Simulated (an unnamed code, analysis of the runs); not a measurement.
# Scatterers in a linear Cu chain, part 5 of 6

Which defect blocks the current most, and in which spin?

unnamed code; DFT LDA, plane waves, PAW; relaxation of a chain's period (the session's first sound run).

So far, conductance of the junction (G₀): step 5 (transmission, 13 atoms, spin none) 0.658; step 8 (transmission, 13 atoms, spin collinear) 0.994. Also absolute moment (μB): step 7 (relaxation of the scattering region, 13 atoms, spin …) 10.1.

### Step 9. Conductance and thermopower from T(E)

This step: Landauer integrals over the computed T(E), interpolated linearly between its energies (analysis of the runs above).

This step gave:

```yaml
conductance_at_300_k_interpolated_from_t_e: 0.9941 G₀
thermopower_at_300_k: -0.01869 μV/K
lorenz_number_over_l0: 0.9989
spin_polarisation_of_the_transmission: 0.06417 %
```

T(E) held rigid; rough near sharp steps of T(E). The conductance at 300 K by shift of the leads' level:

```
shift of the leads' level (eV)  conductance at 300 K (G₀)
                         -1.65                      0.121
                         -1.55                      0.303
                         -1.45                      0.518
                         -1.40                      0.358
                         -1.30                      0.183
                         -1.20                      0.524
                         -1.10                      0.860
                         -1.05                      0.943
                         -0.95                       1.04
                         -0.85                       1.04
                         -0.75                       1.01
                         -0.65                      0.999
                         -0.60                      0.995
                         -0.50                      0.991
                         -0.40                      0.990
                         -0.30                      0.990
                         -0.20                      0.991
                         -0.15                      0.992
                         -0.05                      0.994
                          0.05                      0.994
                          0.15                      0.994
                          0.20                      0.993
                          0.30                      0.992
                          0.40                      0.992
                          0.50                      0.987
                          0.60                      0.990
                          0.65                      0.994
                          0.75                      0.995
                          0.85                      0.995
                          0.95                      0.996
                          1.05                      0.997
                          1.10                      0.998
                          1.20                      0.998
                          1.30                      0.999
                          1.40                      0.999
                          1.45                      0.999
                          1.55                      0.999
                          1.65                      0.999
```

T(E) held rigid; rough near sharp steps of T(E). Table of thermopower at 300 K by shift of the leads' level:

```
shift of the leads' level (eV)  thermopower at 300 K (μV/K)
                          -1.6                        -74.7
                          -1.4                         59.1
                          -1.2                        -68.9
                          -1.0                        -7.11
                          -0.8                         1.98
                          -0.6                        0.467
                          -0.4                       0.0396
                          -0.2                      -0.0911
                           0.0                      -0.0187
                           0.2                       0.0518
                           0.4                        0.129
                           0.6                       -0.687
                           0.8                      -0.0518
                           1.0                      -0.0679
                           1.2                      -0.0513
                           1.4                      -0.0167
                           1.6                       0.0234
```

The two levels move by half the bias each and T(E) is held rigid. Current from the zero-bias T(E) against bias:

```
bias (V)  current from the zero-bias T(E) (μA)
   0.000                                     0
   0.100                                  7.70
   0.200                                  15.4
   0.300                                  23.1
   0.400                                  30.8
   0.500                                  38.5
   0.600                                  46.2
   0.700                                  53.8
   0.800                                  61.5
   0.900                                  69.2
   1.000                                  76.9
   1.100                                  84.5
   1.200                                  92.2
   1.300                                  99.9
   1.400                                   108
   1.500                                   115
   1.600                                   123
   1.700                                   131
   1.800                                   139
   1.900                                   147
   2.000                                   155
```

The thermopower is -0.0187 μV/K. The Lorenz ratio is 1.00, where the Wiedemann-Franz law gives 1. Moving the level by up to 0.1 eV either way gives -0.15 to 0.036 μV/K.

### Step 10. Relaxing the junction, 14 atoms, spin collinear

This step: DFT LDA, plane waves, PAW; relaxation of a junction in a chain, ends held (unnamed code).

System of this step: linear Cu chain, N set into the chain. The cell holds 14 atoms: 13 Cu and 1 N. Its edges and angles: a = 7.500 Å, b = 7.500 Å, c = 30.194 Å, α = 90.0°, β = 90.0°, γ = 90.0°. Regions: held atoms, 7 atoms (7 Cu); free atoms, 7 atoms (6 Cu and 1 N). Vacuum lies along a and b. The structure's axis is c.

7 atoms at the defect are free to relax, while 7 stay where the perfect chain has them, so that the ends still repeat as a lead.

File input.yaml:

```yaml
crystal:
  lattice:
    - [7.5, 0.0, 0.0]
    - [0.0, 7.5, 0.0]
    - [0.0, 0.0, 30.1943090836]
  atoms:
    - { symbol: Cu, position: [0.5, 0.5, 0.0] }
    - { symbol: Cu, position: [0.5, 0.5, 0.073351849] }
    - { symbol: Cu, position: [0.5, 0.5, 0.146703697] }
    - { symbol: Cu, position: [0.5, 0.5, 0.220055546] }
    - { symbol: Cu, position: [0.5, 0.5, 0.293407395] }
    - { symbol: Cu, position: [0.5, 0.5, 0.366759243] }
    - { symbol: Cu, position: [0.5, 0.5, 0.440111092] }
    - { symbol: Cu, position: [0.5, 0.5, 0.559888908] }
    - { symbol: Cu, position: [0.5, 0.5, 0.633240757] }
    - { symbol: Cu, position: [0.5, 0.5, 0.706592605] }
    - { symbol: Cu, position: [0.5, 0.5, 0.779944454] }
    - { symbol: Cu, position: [0.5, 0.5, 0.853296303] }
    - { symbol: Cu, position: [0.5, 0.5, 0.926648151] }
    - { symbol: "N", position: [0.5, 0.5, 0.503980744], spin: 0.3 }
magnetization:
  spin_polarized: true
kpoints:
  mp_grid: { grid: [1, 1, 2] }
scf:
  occupations: { method: fermi_dirac, width: 0.05 }
hamiltonian:
  xc: lda
relax:
  constraints: [{ sites: [0, 1, 2, 3, 10, 11, 12] }]
  f_tol: 0.03
  max_steps: 40
```

Launch:

```sh
dft run input.yaml --threads 4 --pin off --max-ram 8192MiB --backend cpu --events-out ev --progress --plain --runs-dir out
```

Numbers of over 12 decimals in the logs are rounded to 6 here.

The log of the run:

```text
[...]
Crystal: 14 atoms, lattice volume = 1698.430 Å³
Basis set: ecut = 420 eV, 33221 PW (Γ)
Bands: 152, of which v1, the nominal top of the filled ones, is band 126 counted from 1 (125 counted from 0)
Symmetry: 8 space group operations
[...]
k-points: 2
[...]
Starting moments: Σ|m| = 0.3 μB on 1 of 14 sites
[...]
SCF iter   1: F=—  HF=-85571.135482 eV  |F-HF|=—  |Δ(HF+E_count)|=         —  Δρ=3.95e-2 (↑3.77e-2 ↓3.95e-2)  dr2=7.59e1  dr2_m=4.11e-2  M=0.144 μB ∫|m|=0.242 μB  β_m=0.30  ethr=3.10e-3  ⟨swp⟩=8.0  Hψ=2640  notcnv=0
[...]
SCF iter  20: F=-85562.129645 eV  HF=-85562.129662 eV  |F-HF|=1.75e-5  |Δ(HF+E_count)|=   4.69e-6  Δρ=1.93e-5 (↑1.93e-5 ↓1.78e-5)  dr2=2.14e-5  dr2_m=4.76e-7  M=1.751 μB ∫|m|=2.437 μB  ethr=8.93e-9  ⟨swp⟩=2.0  Hψ=1804  notcnv=0
SCF 1 converged in 20 iterations: F = -85562.129645 eV  dr2 = 2.14e-5
[...]
relax step   1: F+E_penalty+E_count = -85562.12964453 eV  Δ(F+E_penalty+E_count) = +0.000e0 eV  max|allowed force component| = 2.766e0 eV/Å  Δτ_max = 0.0000 Å  (20 SCF iters, dr2 threshold 2.25e-5 eV, accepted)
[...]
SCF iter  13: F=-85562.348798 eV  HF=-85562.348881 eV  |F-HF|=8.31e-5  |Δ(HF+E_count)|=   8.29e-7  Δρ=2.74e-5 (↑2.74e-5 ↓2.55e-5)  dr2=8.51e-5  dr2_m=3.47e-6  M=1.747 μB ∫|m|=2.422 μB  ethr=3.97e-8  ⟨swp⟩=2.0  Hψ=1453  notcnv=0
SCF 2 converged in 13 iterations: F = -85562.348798 eV  dr2 = 8.51e-5
relax step   2: F+E_penalty+E_count = -85562.34879784 eV  Δ(F+E_penalty+E_count) = -2.192e-1 eV  max|allowed force component| = 2.131e0 eV/Å  Δτ_max = 0.0505 Å  (13 SCF iters, dr2 threshold 1.00e-4 eV, accepted)
SCF iter   1: F=—  HF=-85562.541569 eV  |F-HF|=—  |Δ(HF+E_count)|=         —  Δρ=4.98e-3 (↑2.24e-3 ↓4.98e-3)  dr2=7.51e-1  dr2_m=7.63e-2  M=1.720 μB ∫|m|=2.328 μB  β_m=0.30  ethr=1.63e-3  ⟨swp⟩=4.5  Hψ=1284  notcnv=0  defer=62
[...]
SCF iter  11: F=-85562.508092 eV  HF=-85562.508159 eV  |F-HF|=6.77e-5  |Δ(HF+E_count)|=   7.08e-6  Δρ=3.10e-5 (↑3.10e-5 ↓2.73e-5)  dr2=7.80e-5  dr2_m=2.03e-6  M=1.750 μB ∫|m|=2.391 μB  ethr=3.97e-8  ⟨swp⟩=2.0  Hψ=1536  notcnv=0
SCF 3 converged in 11 iterations: F = -85562.508092 eV  dr2 = 7.80e-5
[...]
relax step   3: F+E_penalty+E_count = -85562.50809153 eV  Δ(F+E_penalty+E_count) = -1.593e-1 eV  max|allowed force component| = 4.042e-2 eV/Å  Δτ_max = 0.0694 Å  (11 SCF iters, dr2 threshold 1.00e-4 eV, accepted)
[...]
relax step   4: F+E_penalty+E_count = -85562.50816583 eV  Δ(F+E_penalty+E_count) = -7.430e-5 eV  max|allowed force component| = 3.919e-2 eV/Å  Δτ_max = 0.0000 Å  (17 SCF iters, accepted)
SCF iter   1: F=—  HF=-85562.508665 eV  |F-HF|=—  |Δ(HF+E_count)|=         —  Δρ=6.67e-5 (↑3.38e-5 ↓6.67e-5)  dr2=8.06e-5  dr2_m=1.71e-5  M=1.752 μB ∫|m|=2.390 μB  β_m=0.30  ethr=3.21e-6  ⟨swp⟩=3.0  Hψ=1093  notcnv=0  defer=60
[...]
SCF iter  13: F=-85562.508172 eV  HF=-85562.508172 eV  |F-HF|=1.31e-8  |Δ(HF+E_count)|=   2.28e-9  Δρ=3.62e-7 (↑3.55e-7 ↓3.62e-7)  dr2=1.54e-8  dr2_m=7.74e-10  M=1.752 μB ∫|m|=2.390 μB  ethr=2.67e-11  ⟨swp⟩=1.5  Hψ=1174  notcnv=0
SCF 5 converged in 13 iterations: F = -85562.508172 eV  dr2 = 1.54e-8
relax step   5: F+E_penalty+E_count = -85562.50817221 eV  Δ(F+E_penalty+E_count) = -6.380e-6 eV  max|allowed force component| = 2.630e-2 eV/Å  Δτ_max = 0.0031 Å  (13 SCF iters, accepted)
SCF converged after 13 iterations
Magnetization: 1.7520 μB (126.8760 up, 125.1240 down)
Absolute magnetization: 2.4001 μB (∫|ρ↑−ρ↓|, with the PAW one-centre terms)
[...]
Per-site moments (μB) at R_I (Å): [(-0.031948, 0.913608), (-0.032783, 0.913608), (-0.033320, 0.913608), (-0.031168, 0.913608), (-0.018691, 0.924524), (0.045810, 0.927802), (0.280100, 0.702815), (0.280039, 0.702981), (0.045940, 0.927591), (-0.018735, 0.924163), (-0.031189, 0.913608), (-0.033317, 0.913608), (-0.032787, 0.913608), (0.767362, 0.702815)]
Free energy (F): -85562.508172 eV
[...]
Internal energy: -85562.345822 eV  (E = F + TS)
E sigma→0 (E₀):  -85562.426997 eV
Entropy (-TS):   -0.162350 eV (-11.596 meV/atom)
Fermi energy:    -3.622848 eV
[...]
--- Forces (eV/Å), atoms counted from 1 ---
  atom   1  Cu    -0.00000000     0.00000000     0.00010491
  atom   2  Cu     0.00000000     0.00000000     0.01063854
  atom   3  Cu    -0.00000000     0.00000000    -0.02469478
  atom   4  Cu    -0.00000000     0.00000000     0.19992013
  atom   5  Cu    -0.00000000     0.00000000     0.00595061
  atom   6  Cu    -0.00000000     0.00000000    -0.00520294
  atom   7  Cu    -0.00000000     0.00000000     0.01567365
  atom   8  Cu     0.00000000     0.00000000    -0.02629643
  atom   9  Cu     0.00000000     0.00000000     0.02081810
  atom  10  Cu     0.00000000     0.00000000    -0.02416067
  atom  11  Cu     0.00000000     0.00000000    -0.19543454
  atom  12  Cu     0.00000000     0.00000000     0.02514362
  atom  13  Cu     0.00000000     0.00000000    -0.01089782
  atom  14  N      0.00000000     0.00000000     0.00846543
  max |Σ_I F_I| component: 2.78e-5 eV/Å
--- Relaxed structure (5 steps of the walk, 5 accepted, 0 SCFs on fresh bases) ---
  F+E_penalty+E_count = -85562.50817221 eV   max|allowed force component| = 2.630e-2 eV/Å
  atoms:
    - { symbol: Cu, position: [0.5, 0.5, 0.0] }
    - { symbol: Cu, position: [0.5, 0.5, 0.073352] }
    - { symbol: Cu, position: [0.5, 0.5, 0.146704] }
    - { symbol: Cu, position: [0.5, 0.5, 0.220056] }
    - { symbol: Cu, position: [0.5, 0.5, 0.294284] }
    - { symbol: Cu, position: [0.5, 0.5, 0.369055] }
    - { symbol: Cu, position: [0.5, 0.5, 0.443546] }
    - { symbol: Cu, position: [0.5, 0.5, 0.556415] }
    - { symbol: Cu, position: [0.5, 0.5, 0.630889] }
    - { symbol: Cu, position: [0.5, 0.5, 0.705745] }
    - { symbol: Cu, position: [0.5, 0.5, 0.779944] }
    - { symbol: Cu, position: [0.5, 0.5, 0.853296] }
    - { symbol: Cu, position: [0.5, 0.5, 0.926648151] }
    - { symbol: N, position: [0.5, 0.5, 0.499974] }
```

It took 61 s on 4 threads of Intel Xeon 6975P-C (Granite Rapids), shared host; peak memory 3.7 GiB; 3.7 min of CPU time.

Relaxation path:

```
step  energy less that of the first step (eV)  largest force component (eV/Å)
   1                                   0.0000                          2.7664
   2                                  -0.2192                          2.1307
   3                                  -0.3784                          0.0404
   4                                  -0.3785                          0.0392
   5                                  -0.3785                          0.0263
```

The run keeps the 8 symmetry operations that it works with, so distortions that break them were not tested.

The atoms that moved most (Å):

```
atom     dx     dy      dz  length
 N14  0.000  0.000  -0.121   0.121
 Cu8  0.000  0.000  -0.105   0.105
 Cu7  0.000  0.000   0.104   0.104
 Cu9  0.000  0.000  -0.071   0.071
 Cu6  0.000  0.000   0.069   0.069
 Cu5  0.000  0.000   0.026   0.026
Cu10  0.000  0.000  -0.026   0.026
```

Numbers from this step:

* energy at zero smearing: -85562.4270 eV
* total moment: 1.752 μB
* absolute moment: 2.400 μB

Site moment by atom:

```
atom  site moment (μB)
 Cu1            -0.032
 Cu2            -0.033
 Cu3            -0.033
 Cu4            -0.031
 Cu5            -0.019
 Cu6             0.046
 Cu7             0.280
 Cu8             0.280
 Cu9             0.046
Cu10            -0.019
Cu11            -0.031
Cu12            -0.033
Cu13            -0.033
 N14             0.767
```

The largest force component on a free atom ends at 0.026 eV/Å, under the limit of 0.03. N ends nearest to Cu at 1.70 Å and Cu at 1.70 Å; its sphere holds +0.77 μB.

[end of part 5 of 6]

[Logs are printed without paths, hosts, clocks, repeated set-up lines and the standing remarks that a program may print on its own settings, such as how far it seeks lower states.]

[Hosts, paths, dates, database ids (printed as entryN), source tags and the programs' standing remarks are cut or masked in the printed files.]
